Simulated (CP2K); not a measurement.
## Inner-shell spectrum of chloropyrazine

Wanted: line positions and strengths at the Cl L₂,₃ edge of chloropyrazine.

Method: linear-response TDDFT with core-valence separation, all-electron GAPW, in CP2K 2026.2.

Report form: the programs' logs are mostly left out.

### 1. Set-up

Bond lengths: Cl1–C2 1.711 Å, C2–C3 1.386 Å, C3–N4 1.357 Å, N4–C5 1.354 Å, C5–C6 1.387 Å, C2–N7 1.351 Å, C6–N7 1.353 Å, C3–H8 1.084 Å, C5–H9 1.085 Å, C6–H10 1.084 Å. Angles: Cl1–C2–C3 121.9°, Cl1–C2–N7 115.4°, C3–C2–N7 122.8°, C2–C3–N4 122.3°, C2–C3–H8 121.8°, N4–C3–H8 115.9°, C3–N4–C5 115.0°, N4–C5–C6 122.4°, N4–C5–H9 116.1°, C6–C5–H9 121.5°, C5–C6–N7 122.7°, C5–C6–H10 121.4°, N7–C6–H10 115.9°, C2–N7–C6 114.9°.

### 2. Geometry

The start structure is a rough guess, built from the bonding pattern.

File run.inp:

```
&GLOBAL
  PROJECT mol
  RUN_TYPE GEO_OPT
  PRINT_LEVEL LOW
  PREFERRED_DIAG_LIBRARY SCALAPACK
&END GLOBAL
&MOTION
  &GEO_OPT
    OPTIMIZER BFGS
    MAX_ITER 60
    MAX_FORCE 6.0E-4
    MAX_DR 6.0E-3
    RMS_DR 3.0E-3
  &END GEO_OPT
&END MOTION
&FORCE_EVAL
  &DFT
    BASIS_SET_FILE_NAME BASIS_MOLOPT_UZH
    POTENTIAL_FILE_NAME POTENTIAL_UZH
    CHARGE 0
    &MGRID
      CUTOFF 320
      REL_CUTOFF 40
    &END MGRID
    &SCF
      EPS_SCF 1.0E-6
      MAX_SCF 60
    &END SCF
    &XC
      &XC_FUNCTIONAL PBE
      &END XC_FUNCTIONAL
    &END XC
  &END DFT
  &SUBSYS
    &CELL
      ABC 12 12 12
      PERIODIC XYZ
    &END CELL
    &TOPOLOGY
      &CENTER_COORDINATES
      &END CENTER_COORDINATES
    &END TOPOLOGY
    &COORD
      Cl    2.531200   -1.577100   -0.043900
      C     1.084300   -0.663700   -0.017300
      C     1.090200    0.711200    0.155400
      N    -0.051700    1.444600    0.177900
      C    -1.192100    0.733000    0.019500
      C    -1.191000   -0.643500   -0.153000
      N    -0.053000   -1.375600   -0.175700
      H     2.011800    1.267100    0.281100
      H    -2.115200    1.302100    0.034700
      H    -2.114500   -1.198000   -0.278700
    &END COORD
    &KIND Cl
      BASIS_SET TZV2P-MOLOPT-PBE-GTH-q7
      POTENTIAL GTH-PBE-q7
    &END KIND
    &KIND C
      BASIS_SET TZV2P-MOLOPT-PBE-GTH-q4
      POTENTIAL GTH-PBE-q4
    &END KIND
    &KIND N
      BASIS_SET TZV2P-MOLOPT-PBE-GTH-q5
      POTENTIAL GTH-PBE-q5
    &END KIND
    &KIND H
      BASIS_SET TZV2P-MOLOPT-PBE-GTH-q1
      POTENTIAL GTH-PBE-q1
    &END KIND
  &END SUBSYS
&END FORCE_EVAL
```

Run with:

```sh
$ OMP_NUM_THREADS=2 cp2k.psmp -i run.inp -o run.out
```

Elapsed: 4.3 min, on 2 threads of Arm Neoverse V1, shared host; peak memory 0.99 GiB; 7.6 min of CPU time.

The optimisation converged. Bond lengths (Å): Cl1–C2 1.746, C2–C3 1.404, C2–N7 1.325, C3–N4 1.337, N4–C5 1.345, C5–C6 1.394, C6–N7 1.346, C–H 1.091.

### 3. Cl L₂,₃ edge, PBEh(45%), aug-pc-1

One atom of each bonding pattern is excited: Cl1 (bonded to C).

File run.inp:

```
&GLOBAL
  PROJECT mol
  RUN_TYPE ENERGY
  PRINT_LEVEL LOW
  PREFERRED_DIAG_LIBRARY SCALAPACK
&END GLOBAL
&FORCE_EVAL
  &DFT
    BASIS_SET_FILE_NAME EMSL_BASIS_SETS
    POTENTIAL_FILE_NAME POTENTIAL
    AUTO_BASIS RI_XAS MEDIUM
    CHARGE 0
    &MGRID
      CUTOFF 300
      REL_CUTOFF 50
      NGRIDS 5
    &END MGRID
    &QS
      METHOD GAPW
    &END QS
    &POISSON
      PERIODIC NONE
      PSOLVER WAVELET
    &END POISSON
    &SCF
      SCF_GUESS ATOMIC
      EPS_SCF 1.0E-07
      MAX_SCF 60
    &END SCF
    &RELATIVISTIC
      METHOD ZORA
      ZORA_TYPE MP
      TRANSFORMATION ATOM
    &END RELATIVISTIC
    &XC
      &XC_FUNCTIONAL
        &HYB_GGA_XC_PBEH
          _BETA 0.45
        &END HYB_GGA_XC_PBEH
      &END XC_FUNCTIONAL
      &HF
        FRACTION 0.45
        &MEMORY
          MAX_MEMORY 4800
        &END MEMORY
      &END HF
    &END XC
    &XAS_TDP
      &DONOR_STATES
        DEFINE_EXCITED BY_INDEX
        ATOM_LIST 1
        STATE_TYPES 2p
        N_SEARCH 11
        LOCALIZE
      &END DONOR_STATES
      TAMM_DANCOFF T
      N_EXCITED 16
      EXCITATIONS RCS_SINGLET
      EXCITATIONS RCS_TRIPLET
      SOC
      GRID Cl 150 200
      &KERNEL
        RI_REGION 3
        &XC_FUNCTIONAL
          &HYB_GGA_XC_PBEH
            _BETA 0.45
          &END HYB_GGA_XC_PBEH
        &END XC_FUNCTIONAL
        &EXACT_EXCHANGE
          FRACTION 0.45
        &END EXACT_EXCHANGE
      &END KERNEL
    &END XAS_TDP
    &LOCALIZE
    &END LOCALIZE
  &END DFT
  &SUBSYS
    &CELL
      ABC 13 13 13
      PERIODIC NONE
    &END CELL
    &TOPOLOGY
      &CENTER_COORDINATES
      &END CENTER_COORDINATES
    &END TOPOLOGY
    &COORD
      Cl    2.569827   -1.552264   -0.094721
      C     1.062366   -0.671891   -0.044250
      C     1.087397    0.714444    0.179012
      N    -0.049002    1.416217    0.230248
      C    -1.193619    0.732692    0.051661
      C    -1.197735   -0.642918   -0.176186
      N    -0.057819   -1.356766   -0.220551
      H     2.028829    1.250526    0.311992
      H    -2.122638    1.304502    0.092787
      H    -2.127605   -1.194542   -0.329992
    &END COORD
    &KIND Cl
      BASIS_SET aug-pc-1
      POTENTIAL ALL
    &END KIND
    &KIND C
      BASIS_SET aug-pc-1
      POTENTIAL ALL
    &END KIND
    &KIND N
      BASIS_SET aug-pc-1
      POTENTIAL ALL
    &END KIND
    &KIND H
      BASIS_SET aug-pc-1
      POTENTIAL ALL
    &END KIND
  &END SUBSYS
&END FORCE_EVAL
```

Wall time 81 s (2 threads); peak memory 2 GiB.

192 basis functions. The leading line of an atom is its first one with 35 % of the strongest within 2.5 eV of its lowest line over the strength cut. The first lines with a strength over 0.0003, states within 0.01 eV together:

| atom | energy (eV) | states | strength, one atom |
| --- | --- | --- | --- |
| Cl1 (bonded to C) | 199.39 | 2 | 0.0074 |
|  | 200.86 | 4 | 0.0003 |
|  | 200.90 | 2 | 0.0049 |
|  | 201.91 | 2 | 0.0009 |
|  | 202.04 | 2 | 0.0005 |
|  | 202.08 | 1 | 0.0015 |
|  | 203.56 | 6 | 0.0007 |

Broadened with Gaussians of full width 0.5 eV, alike atoms added (oscillator strength per eV; rows of zeros left out):

```
E (eV)    sum
199.00  0.003
199.25  0.011
199.50  0.012
199.75  0.004
200.00  0.001
200.25  0.001
200.50  0.002
200.75  0.008
201.00  0.009
201.25  0.003
201.50  0.001
201.75  0.003
202.00  0.005
202.25  0.003
202.50  0.001
203.00  0.001
203.25  0.002
203.50  0.004
203.75  0.003
204.00  0.002
204.25  0.003
204.50  0.004
204.75  0.004
205.00  0.002
205.25  0.001
205.50  0.001
205.75  0.002
206.00  0.003
206.25  0.002
```

### 4. GW2X correction, Cl L₂,₃ edge

Changed: GW2X switched on. The orbitals of the earlier run with this functional and basis are copied in, so most of the SCF is skipped.

run.inp: that of step 3 with these lines changed.

```diff
@@ -25,3 +25,3 @@
     &SCF
-      SCF_GUESS ATOMIC
+      SCF_GUESS RESTART
       EPS_SCF 1.0E-07
@@ -72,2 +72,4 @@
       &END KERNEL
+      &GW2X
+      &END GW2X
     &END XAS_TDP
```

Wall time 32 s (2 threads); peak memory 2.1 GiB; 54 s of CPU time.

The closing ENERGY line (-723.703 Ha) differs from the SCF total energy (-725.649 Ha); it is printed after the GW2X step and isn't used here.

The lowest line over the strength cut lies at 202.98 eV, against 199.39 eV (PBEh(45%), aug-pc-1).

Core ionisation energies at this level: Cl1 207.25/207.39/208.82 eV; the 2p½ level lies 1.51 eV above the 2p3/2 pair.

### 5. Another functional, Cl L₂,₃ edge

Changed: functional from PBEh(45%) to PBE0.

run.inp: that of step 3 with these lines changed.

```diff
@@ -37,3 +37,2 @@
         &HYB_GGA_XC_PBEH
-          _BETA 0.45
         &END HYB_GGA_XC_PBEH
@@ -41,3 +40,3 @@
       &HF
-        FRACTION 0.45
+        FRACTION 0.25
         &MEMORY
@@ -65,3 +64,2 @@
           &HYB_GGA_XC_PBEH
-            _BETA 0.45
           &END HYB_GGA_XC_PBEH
@@ -69,3 +67,3 @@
         &EXACT_EXCHANGE
-          FRACTION 0.45
+          FRACTION 0.25
         &END EXACT_EXCHANGE
```

Elapsed: 78 s, on 2 threads; peak memory 2 GiB.

The lowest line over the strength cut lies at 195.17 eV, against 199.39 eV (PBEh(45%), aug-pc-1).

### 6. GW2X on another functional, Cl L₂,₃ edge

Changed: functional from PBEh(45%) to PBE0 and GW2X switched on. The orbitals of the earlier run with this functional and basis are copied in, so most of the SCF is skipped.

run.inp: that of step 3 with these lines changed.

```diff
@@ -25,3 +25,3 @@
     &SCF
-      SCF_GUESS ATOMIC
+      SCF_GUESS RESTART
       EPS_SCF 1.0E-07
@@ -37,3 +37,2 @@
         &HYB_GGA_XC_PBEH
-          _BETA 0.45
         &END HYB_GGA_XC_PBEH
@@ -41,3 +40,3 @@
       &HF
-        FRACTION 0.45
+        FRACTION 0.25
         &MEMORY
@@ -65,3 +64,2 @@
           &HYB_GGA_XC_PBEH
-            _BETA 0.45
           &END HYB_GGA_XC_PBEH
@@ -69,5 +67,7 @@
         &EXACT_EXCHANGE
-          FRACTION 0.45
+          FRACTION 0.25
         &END EXACT_EXCHANGE
       &END KERNEL
+      &GW2X
+      &END GW2X
     &END XAS_TDP
```

Wall time 28 s (2 threads); peak memory 2.1 GiB; 48 s of CPU time.

The closing ENERGY line (-723.689 Ha) differs from the SCF total energy (-725.618 Ha); it is printed after the GW2X step and isn't used here.

The lowest line over the strength cut lies at 204.65 eV, against 199.39 eV (PBEh(45%), aug-pc-1).

Core ionisation energies at this level: Cl1 207.21/207.37/208.75 eV; the 2p½ level lies 1.46 eV above the 2p3/2 pair.

### 7. Another basis, Cl L₂,₃ edge

Changed: basis from aug-pc-1 to pc-1.

run.inp: that of step 3 with these lines changed.

```diff
@@ -98,3 +98,3 @@
     &KIND Cl
-      BASIS_SET aug-pc-1
+      BASIS_SET pc-1
       POTENTIAL ALL
@@ -102,3 +102,3 @@
     &KIND C
-      BASIS_SET aug-pc-1
+      BASIS_SET pc-1
       POTENTIAL ALL
@@ -106,3 +106,3 @@
     &KIND N
-      BASIS_SET aug-pc-1
+      BASIS_SET pc-1
       POTENTIAL ALL
@@ -110,3 +110,3 @@
     &KIND H
-      BASIS_SET aug-pc-1
+      BASIS_SET pc-1
       POTENTIAL ALL
```

Run time: 50 s. Hardware: 2 threads; peak memory 1.3 GiB.

The lowest line over the strength cut lies at 199.43 eV, against 199.39 eV (PBEh(45%), aug-pc-1).

```
             atom  energy (eV)  states  strength, one atom
Cl1 (bonded to C)       199.43       2              0.0079
                        200.95       2              0.0056
                        204.32       1              0.0003
                        204.46       3              0.0003
```

### 8. Another input, Cl L₂,₃ edge

In this try the input is made faulty on purpose, to show what that does.

run.inp: that of step 3 with these lines changed.

```diff
@@ -78,3 +78,3 @@
     &CELL
-      ABC 13 13 13
+      ABC 7 7 7
       PERIODIC NONE
```

Wall time 98 s (2 threads); peak memory 1.1 GiB.

The run stopped without converging, so none of its numbers is a property of the system.

The fault put into the input: the box is far too small for the diffuse states.

### 9. The Cl L₂,₃ edge level by level

| level | exact exchange (%) | Cl1 (eV) |
| --- | --- | --- |
| PBE0 | 25 | 195.3 |
| PBEh(45%) | 45 | 199.4 |
| PBE0 + GW2X | 25 | 204.7 |
| PBEh(45%) + GW2X | 45 | 203.0 |

First maxima of the broadened partial spectra.

### 10. Summary of results

| Item | Value |
| --- | --- |
| Cl L₂,₃ edge, leading lines, PBEh(45%) + GW2X | Cl1 202.98 eV |

What this shows: Lines are vertical, at one geometry, with no vibrational structure. GW2X ionisation energies and lines can be off by 1 to 2 eV either way, and a good line position may hide errors that cancel. Rydberg lines, and the discretised continuum above threshold, depend on the basis and the box.

[Logs are printed without paths, hosts, clocks, repeated set-up lines and the standing remarks that a program may print on its own settings, such as how far it seeks lower states.]

[Hosts, paths, dates, database ids (printed as entryN), source tags and the programs' standing remarks are cut or masked in the printed files.]
